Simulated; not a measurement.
# Calculated records

```
! title: Stack of honeycomb BAs under 2H-WTe2, upper layer turned by 180° in a perpendicular field
! method: plane-wave DFT, PBE-D3(BJ), built-in PAW (and 1 further level or step)
! program: unnamed code
! settings of one run: cutoff 420 eV, 18×18×1 k-mesh, smearing width 0.02585 eV, 2 layers, stack of honeycomb BAs under 2H-WTe2, upper layer turned by 180°, PAW set soft 2
! cost: 4 runs, 5.5 min in all on 2 threads of Arm Neoverse V1, shared host (the runs of this entry)
! notes: The program’s warnings: xc potential rough in thin density. Semilocal functionals give gaps that are too small, and excitons are not included. Spin-orbit coupling is left out, which matters for the bands of elements this heavy.
! gap without field: 0.134 eV
! ionisation energy, upper face: 4.49 eV
! electron affinity, upper face: 4.35 eV
! step between the vacuum levels: 0.0238 eV
! equivalent conductor thickness, atoms held: 9.45 Å
CELL_PARAMETERS angstrom
3.42952 0.00000 0.00000
-1.71476 2.97005 0.00000
0.00000 0.00000 25.17008
ATOMIC_POSITIONS crystal
As 0.66667 0.33333 0.35954
B 0.33333 0.66667 0.35757
Te 0.00000 0.00000 0.49488
W 0.33333 0.66667 0.56868
Te 0.00000 0.00000 0.64243
```

[Logs are printed without paths, hosts, clocks, repeated set-up lines and the standing remarks that a program may print on its own settings, such as how far it seeks lower states.]

[Hosts, paths, dates, database ids (printed as entryN), source tags and the programs' standing remarks are cut or masked in the printed files.]

[Maps of the electrostatic potential energy from the program leave out the sawtooth potential of an applied field or a dipole correction, so their vacuum need not be flat; planar profiles and work functions include it.]
